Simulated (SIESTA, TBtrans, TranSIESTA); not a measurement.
# Na chain with an N atom bridging one bond: electron transport, part 4 of 5

Aim: the current through Na chain with an N atom bridging one bond as the bias grows, with the potential solved under bias. The current runs along the third cell vector; the first and last atoms are layers of the leads.

SIESTA 5.4.2, TranSIESTA 5.4.2 and TBtrans 5.4.2; PBE, numerical atomic orbitals (SZP), PseudoDojo norm-conserving files converted to PSML; Green functions with half-infinite leads (the session's first sound run).

So far. Step 11 (Transmission and current under bias, bias 1 V): The current is 8.24 μA for both spins, so I/V is 0.106 G0. TBtrans prints one spin, half of that. It rests on the potential of the step before, which overshoots the leads' levels, so it shares that doubt.

## Step 12: Transmission and current under bias, bias 1.25 V

Level of this step: PBE, numerical atomic orbitals (SZP), PseudoDojo norm-conserving files converted to PSML; open system by non-equilibrium Green functions (TBtrans).

The self-consistent run for this step, of the same form as before, is left out; it ended after 75 cycles with 0.092 electron out of balance. Its potential overshoots the leads' levels.

File TBT.fdf:

```
TS.Voltage 1.25 eV
%block TBT.k
  1 0 0 0.0
  0 1 0 0.0
  0 0 1 0.0
%endblock TBT.k
%block TBT.Contour.line
  from -2.0125 eV to 2.0125 eV
  delta 0.025 eV
  method mid-rule
%endblock TBT.Contour.line
TBT.T.Bulk true
TBT.DOS.Gf true
TBT.T.Eig 3
TBT.Elecs.Eta 0.0001 eV
TBT.DOS.A true
TBT.Current.Orb true
%include DEV.fdf
```

The run is started by

```bash
OMP_NUM_THREADS=1 mpirun -n 4 tbtrans TBT.fdf > main.tbt1.25.out
```

What it wrote:

```text
[set-up: chosen lines alone; mixer, timer, moment and ruler lines and repeats of a warning are left out throughout]
                           *  WELCOME TO TBtrans  *
reinit: Reading from file TBT.fdf
reinit: System Label: DEV
tbt: Number of transport k-points = 1
tbt: Electronic temperature (reference)             =  300.0000 K
tbt: Voltage                                        =    1.2500 Volts
tbt:           >> Electrodes <<
tbt: >> Left
tbt:   Chemical shift                               =    0.625000 eV
tbt:   Electronic temperature                       =  300.000000 K
[...]
tbt:   Chemical shift                               =   -0.625000 eV
tbt:   Electronic temperature                       =  300.000000 K
tbt:   Electrode self-energy imaginary Eta          =  0.1000E-03 eV
ts:              >> TBtrans contour <<
 Left principal cell is perfect!
 Right principal cell is perfect!
Region (5): [A]-device
  [ 4 -- 8 ]
  [ 1 -- 3 ]
  [ 4 -- 5 ]
  [ 9 -- 11 ]
  [ 7 -- 8 ]
Region (2): [TRI] device region
tbt: [memory] sum of electrode and sparse: 152.551 kB
tbt: Estimated file size of DEV.TBT.nc: 1.017 MB
[...]
Currents (ensure entire Fermi function window):
Left -> Right, V [V] / I [A]:  1.25000     V / 0.246372E-05 A
Left -> Right, V [V] / P [W]:  1.25000     V / -.785784E-06 W
```

It took 0.68 s on 4 MPI ranks of Arm Neoverse V1, shared host; peak memory 0.2 GiB.

One spin; bias 1.25 V; set to 0 where a lead has no channel. The transmission by energy, zero at the mean Fermi level:

| energy (eV) | transmission |
| --- | --- |
| -2.000 | 0 |
| -1.900 | 0 |
| -1.800 | 0 |
| -1.700 | 0 |
| -1.600 | 0 |
| -1.500 | 0 |
| -1.400 | 0 |
| -1.300 | 0 |
| -1.200 | 0 |
| -1.100 | 0 |
| -1.000 | 0 |
| -0.900 | 0 |
| -0.800 | 0 |
| -0.700 | 0 |
| -0.600 | 0 |
| -0.500 | 0 |
| -0.400 | 0 |
| -0.300 | 0 |
| -0.200 | 0.0294 |
| -0.100 | 0.0394 |
| 0.000 | 0.0464 |
| 0.100 | 0.0544 |
| 0.200 | 0.0648 |
| 0.300 | 0.0783 |
| 0.400 | 0.0957 |
| 0.500 | 0.117 |
| 0.600 | 0.143 |
| 0.700 | 0.170 |
| 0.800 | 0.194 |
| 0.900 | 0.211 |
| 1.000 | 0.218 |
| 1.025 | 0.218 |
| 1.100 | 0.214 |
| 1.200 | 0.198 |
| 1.300 | 0.183 |
| 1.400 | 0.159 |
| 1.500 | 0.120 |
| 1.600 | 0.0126 |
| 1.700 | 0.00622 |
| 1.800 | 0.00263 |
| 1.900 | 3.6e-4 |
| 2.000 | 6.1e-4 |

The current is 4.93 μA for both spins, so I/V is 0.0509 G0. TBtrans prints one spin, half of that. It rests on the potential of the step before, which overshoots the leads' levels, so it shares that doubt.

## Step 13: Self-consistent junction under bias, bias 1.5 V

This step: PBE, numerical atomic orbitals (SZP), PseudoDojo norm-conserving files converted to PSML; open system by non-equilibrium Green functions (TranSIESTA 5.4.2).

The bias moves on to 1.5 V from the last converged density.

File DEV.fdf:

```
SystemLabel DEV
NumberOfAtoms 11
NumberOfSpecies 2
%block ChemicalSpeciesLabel
  1 11 Na
  2 7 N
%endblock ChemicalSpeciesLabel
LatticeConstant 1.0 Ang
%block LatticeVectors
  9.000000 0.000000 0.000000
  0.000000 9.000000 0.000000
  0.000000 0.000000 33.200000
%endblock LatticeVectors
AtomicCoordinatesFormat Ang
%block AtomicCoordinatesAndAtomicSpecies
  4.500000 4.500000 1.650000 1
  4.500000 4.500000 4.950000 1
  4.500000 4.500000 8.250000 1
  4.500000 4.500000 11.550000 1
  4.500000 4.500000 14.850000 1
  5.696797 4.500000 16.600000 2
  4.500000 4.500000 18.350000 1
  4.500000 4.500000 21.650000 1
  4.500000 4.500000 24.950000 1
  4.500000 4.500000 28.250000 1
  4.500000 4.500000 31.550000 1
%endblock AtomicCoordinatesAndAtomicSpecies
XC.Functional GGA
XC.Authors PBE
PAO.BasisSize SZP
PAO.EnergyShift 0.01 Ry
PAO.SplitNorm 0.15
Mesh.Cutoff 300 Ry
ElectronicTemperature 300 K
Spin non-polarized
MaxSCFIterations 120
SCF.MustConverge true
SCF.DM.Tolerance 0.002
SCF.H.Tolerance 0.03 eV
TS.SCF.DM.Tolerance 0.0001
TS.SCF.H.Tolerance 3.675e-04 Ry
SCF.Mixer.Method Pulay
SCF.Mixer.Weight 0.1
SCF.Mixer.History 4
WriteMullikenPop 1
%block kgrid.MonkhorstPack
  1 0 0 0.0
  0 1 0 0.0
  0 0 5 0.0
%endblock kgrid.MonkhorstPack
%block TS.Elecs
  Left
  Right
%endblock TS.Elecs
%block TS.Elec.Left
  HS ELEC.TSHS
  DM-init bulk
  chemical-potential Left
  semi-inf-direction -A3
  electrode-position 1
  bulk true
  Eta 0.0001 eV
  Out-of-core true
  tbt.Out-of-core false
%endblock TS.Elec.Left
%block TS.Elec.Right
  HS ELEC.TSHS
  DM-init bulk
  chemical-potential Right
  semi-inf-direction +A3
  electrode-position end -1
  bulk true
  Eta 0.0001 eV
  Out-of-core true
  tbt.Out-of-core false
%endblock TS.Elec.Right
%block TS.ChemPots
  Left
  Right
%endblock TS.ChemPots
%block TS.ChemPot.Left
  mu V/2
  contour.eq
    begin
      C-Left
      T-Left
    end
%endblock TS.ChemPot.Left
%block TS.Contour.C-Left
  part circle
  from -80.0 eV + V/2 to -10 kT + V/2
  points 40
  method g-legendre
%endblock TS.Contour.C-Left
%block TS.Contour.T-Left
  part tail
  from prev to inf
  points 10
  method g-fermi
%endblock TS.Contour.T-Left
%block TS.ChemPot.Right
  mu -V/2
  contour.eq
    begin
      C-Right
      T-Right
    end
%endblock TS.ChemPot.Right
%block TS.Contour.C-Right
  part circle
  from -80.0 eV - V/2 to -10 kT - V/2
  points 40
  method g-legendre
%endblock TS.Contour.C-Right
%block TS.Contour.T-Right
  part tail
  from prev to inf
  points 10
  method g-fermi
%endblock TS.Contour.T-Right
TS.Elecs.Neglect.Principal true
TS.Contours.Eq.Pole 2.5 eV
%block TS.Contours.nEq
  neq
%endblock TS.Contours.nEq
%block TS.Contour.nEq.neq
  part line
  from -|V|/2 - 5 kT to |V|/2 + 5 kT
  delta 0.02 eV
  method mid-rule
%endblock TS.Contour.nEq.neq
SaveElectrostaticPotential true
DM.UseSaveDM true
SolutionMethod transiesta
TS.Voltage 1.5 eV
TS.SCF.dQ.Converge false
TS.Contours.nEq.Eta 0.005 eV
```

The run is started by

```bash
OMP_NUM_THREADS=1 mpirun -n 4 siesta DEV.fdf > main.scf1.5.out
```

What it wrote:

```text
[...]
initatomlists: Number of atoms, orbitals, and projectors:     11    89    88
siesta: k-grid: Number of k-points = 3
ts: Voltage                                         =    1.5000 Volts
Attempting to read DM, EDM from TSDE file... Succeeded...
InitMesh: MESH = 96 x 96 x 360 = 3317760
[...]
iscf     Eharris(eV)        E_KS(eV)     FreeEng(eV)     dDmax    Ef(eV) dHmax(eV)
[...]
ts-scf:  106   -14841.693230   -14841.698949   -14841.698949  0.001348 -2.705952  0.020868
ts-q:    40.696    26.678     0.181    26.678     0.341 -0.103E+00
[...]
ts-q:    40.696    26.678     0.181    26.678     0.341 -0.103E+00
ts-scf:  109   -14841.702504   -14841.702747   -14841.702747  0.000054 -2.705952  0.004508
[...]
SCF Convergence by DM+H criterion
max |DM_out - DM_in|         :     0.0000541088
max |H_out - H_in|      (eV) :     0.0045078178
     Q(TS) - Q(dev)          :    -0.1031156934
SCF cycle converged after 109 iterations
Total charge                  [Q]  :     94.89688
Excess charge                [dQ]  : -1.03116E-01
siesta:         Total =  -12700.783095
siesta:         Fermi =      -2.705952
dhscf: Vacuum level (max, mean) =    0.705534   -0.145288 eV
Job completed
```

It took 1.7 min on 4 MPI ranks; peak memory 1.1 GiB.

Electrostatic, mean over the points within 1.5 Å of the atoms' projections. The potential energy less that at 0 V, bias 1.5 V by z:

z (Å), potential energy less that at 0 V, bias 1.5 V (eV) and a bar from the least value:
```
        0      0.750 ##############################
        1      0.701 #############################
        2      0.644 ############################
        3      0.579 ###########################
        4      0.508 ##########################
        5      0.431 ########################
        6      0.355 #######################
        7      0.292 ######################
        8      0.249 #####################
        9     -0.017 #################
       10     -0.731 ####
       11     -0.958 
       12     -0.419 #########
       13      0.295 ######################
       14      0.262 #####################
       15     -0.341 ###########
       16     -0.773 ###
       17     -0.889 #
       18     -0.915 #
       19     -0.734 ####
       20     -0.653 #####
       21     -0.701 #####
       22     -0.782 ###
       23     -0.818 ##
       24     -0.777 ###
       25     -0.716 ####
       26     -0.673 #####
       27     -0.649 #####
       28     -0.640 ######
       29     -0.643 ######
       30     -0.655 #####
       31     -0.676 #####
       32     -0.706 ####
       33     -0.745 ####
```

The open region is not held to a fixed charge; it ends 0.10 electron under neutrality, which is much: levels can be shifted. The potential in the middle of the channel lies nearer to the level of the second (high z) lead than halfway; the runs don't show the cause. The potential overshoots the leads' levels inside the junction.

## Step 14: Transmission and current under bias, bias 1.5 V

This step: PBE, numerical atomic orbitals (SZP), PseudoDojo norm-conserving files converted to PSML; open system by non-equilibrium Green functions (TBtrans 5.4.2).

TBT.fdf, as its differences from that of step 12:

```diff
@@ -1,2 +1,2 @@
-TS.Voltage 1.25 eV
+TS.Voltage 1.5 eV
 %block TBT.k
```

The run is started by

```bash
OMP_NUM_THREADS=1 mpirun -n 4 tbtrans TBT.fdf > main.tbt1.5.out
```

What it wrote:

```text
[set-up: chosen lines alone; mixer, timer, moment and ruler lines and repeats of a warning are left out throughout]
                           *  WELCOME TO TBtrans  *
reinit: Reading from file TBT.fdf
reinit: System Label: DEV
tbt: Number of transport k-points = 1
tbt: Electronic temperature (reference)             =  300.0000 K
tbt: Voltage                                        =    1.5000 Volts
tbt:           >> Electrodes <<
tbt: >> Left
tbt:   Chemical shift                               =    0.750000 eV
tbt:   Electronic temperature                       =  300.000000 K
[...]
tbt:   Chemical shift                               =   -0.750000 eV
tbt:   Electronic temperature                       =  300.000000 K
tbt:   Electrode self-energy imaginary Eta          =  0.1000E-03 eV
ts:              >> TBtrans contour <<
 Left principal cell is perfect!
 Right principal cell is perfect!
Region (5): [A]-device
  [ 4 -- 8 ]
  [ 1 -- 3 ]
  [ 4 -- 5 ]
  [ 9 -- 11 ]
  [ 7 -- 8 ]
Region (2): [TRI] device region
tbt: [memory] sum of electrode and sparse: 152.551 kB
tbt: Estimated file size of DEV.TBT.nc: 1.017 MB
[...]
Currents (ensure entire Fermi function window):
Left -> Right, V [V] / I [A]:  1.50000     V / 0.417476E-05 A
Left -> Right, V [V] / P [W]:  1.50000     V / -.121709E-05 W
```

The job ended after 0.69 s (4 MPI ranks; peak memory 0.21 GiB).

One spin; bias 1.5 V; set to 0 where a lead has no channel. Transmission against energy, zero at the mean Fermi level:

| energy (eV) | transmission |
| --- | --- |
| -2.000 | 0 |
| -1.900 | 0 |
| -1.800 | 0 |
| -1.700 | 0 |
| -1.600 | 0 |
| -1.500 | 0 |
| -1.400 | 0 |
| -1.300 | 0 |
| -1.200 | 0 |
| -1.100 | 0 |
| -1.000 | 0 |
| -0.900 | 0 |
| -0.800 | 0 |
| -0.700 | 0 |
| -0.600 | 0 |
| -0.500 | 0 |
| -0.400 | 0 |
| -0.300 | 0 |
| -0.200 | 0 |
| -0.100 | 0.0193 |
| 0.000 | 0.0397 |
| 0.100 | 0.0588 |
| 0.200 | 0.0817 |
| 0.300 | 0.110 |
| 0.400 | 0.145 |
| 0.500 | 0.182 |
| 0.600 | 0.213 |
| 0.700 | 0.229 |
| 0.750 | 0.231 |
| 0.800 | 0.228 |
| 0.900 | 0.212 |
| 1.000 | 0.189 |
| 1.100 | 0.161 |
| 1.200 | 0.140 |
| 1.300 | 0.115 |
| 1.400 | 0.0787 |
| 1.500 | 0.00873 |
| 1.600 | 0.00331 |
| 1.700 | 3.7e-4 |
| 1.800 | 0.00101 |
| 1.900 | 0.0106 |
| 2.000 | 0.0480 |

The current is 8.35 μA for both spins, so I/V is 0.0718 G0. TBtrans prints one spin, half of that. It rests on the potential of the step before, which overshoots the leads' levels, so it shares that doubt.

## Step 15: Comparing the runs

The runs compared:

| bias (V) | current (A, both spins) |
| --- | --- |
| 0.25 | 8.69e-7 |
| 0.5 | 5.17e-6 |
| 0.75 | 1.61e-5 |
| 1 | 8.24e-6 |
| 1.25 | 4.93e-6 |
| 1.5 | 8.35e-6 |

The runs together. The transmission by energy, zero at the mean Fermi level:

| energy (eV) | 0.25 | 0.5 | 0.75 | 1 | 1.25 | 1.5 |
| --- | --- | --- | --- | --- | --- | --- |
| -2.0000 | 0 | 0 | 0 | 0 | 0 | 0 |
| -1.7500 | 0 | 0 | 0 | 0 | 0 | 0 |
| -1.5000 | 0 | 0 | 0 | 0 | 0 | 0 |
| -1.2500 | 0 | 0 | 0 | 0 | 0 | 0 |
| -1.0000 | 0 | 0 | 0 | 0 | 0 | 0 |
| -0.7500 | 0.158 | 0 | 0 | 0 | 0 | 0 |
| -0.5000 | 0.962 | 0.906 | 0.712 | 0 | 0 | 0 |
| -0.3750 | 0.954 | 0.911 | 0.918 | 0.00839 | 0 | 0 |
| -0.3500 | 0.963 | 0.913 | 0.917 | 0.0214 | 0 | 0 |
| -0.3000 | 0.976 | 0.891 | 0.900 | 0.0482 | 0 | 0 |
| -0.2500 | 0.895 | 0.742 | 0.824 | 0.0719 | 0.0156 | 0 |
| 0.0000 | 0.0175 | 0.0316 | 0.00787 | 0.134 | 0.0464 | 0.0397 |
| 0.2500 | 0.0903 | 0.103 | 0.0909 | 0.149 | 0.0711 | 0.0953 |
| 0.5000 | 0.112 | 0.121 | 0.114 | 0.154 | 0.117 | 0.182 |
| 0.7500 | 0.124 | 0.132 | 0.127 | 0.161 | 0.182 | 0.231 |
| 1.0000 | 0.140 | 0.146 | 0.143 | 0.172 | 0.218 | 0.189 |
| 1.2500 | 0.160 | 0.164 | 0.162 | 0.181 | 0.192 | 0.128 |
| 1.5000 | 0.177 | 0.177 | 0.174 | 0.173 | 0.120 | 0.00873 |
| 1.6000 | 0.179 | 0.175 | 0.174 | 0.151 | 0.0126 | 0.00331 |
| 1.7500 | 0.172 | 0.168 | 0.144 | 0.0149 | 0.00428 | 3.7e-5 |
| 2.0000 | 0.116 | 0.0134 | 0.00926 | 0.00202 | 6.1e-4 | 0.0480 |

## Step 16: Current against voltage, case first run

This step: PBE, numerical atomic orbitals (SZP), PseudoDojo norm-conserving files converted to PSML; open system by non-equilibrium Green functions (SIESTA post-processed).

The currents of all voltages are gathered, beside the estimate that a fixed zero-bias T(E) would give.

Current through one cell, both spins against bias:

| bias (V) | self-consistent (μA) | from the zero-bias transmission (μA) |
| --- | --- | --- |
| 0.000 | 0 | 0 |
| 0.250 | 0.869 | 1.41 |
| 0.500 | 5.17 | 8.69 |
| 0.750 | 16.1 | 19.0 |
| 1.000 | 8.24 | 29.4 |
| 1.250 | 4.93 | 39.5 |
| 1.500 | 8.35 | 46.0 |

[end of part 4 of 5]

[Logs are printed without paths, hosts, clocks, repeated set-up lines and the standing remarks that a program may print on its own settings, such as how far it seeks lower states.]

[Hosts, paths, dates, database ids (printed as entryN), source tags and the programs' standing remarks are cut or masked in the printed files.]

[The hand estimate by Mott's formula is printed only where it lies within 25 % of the full integral.]
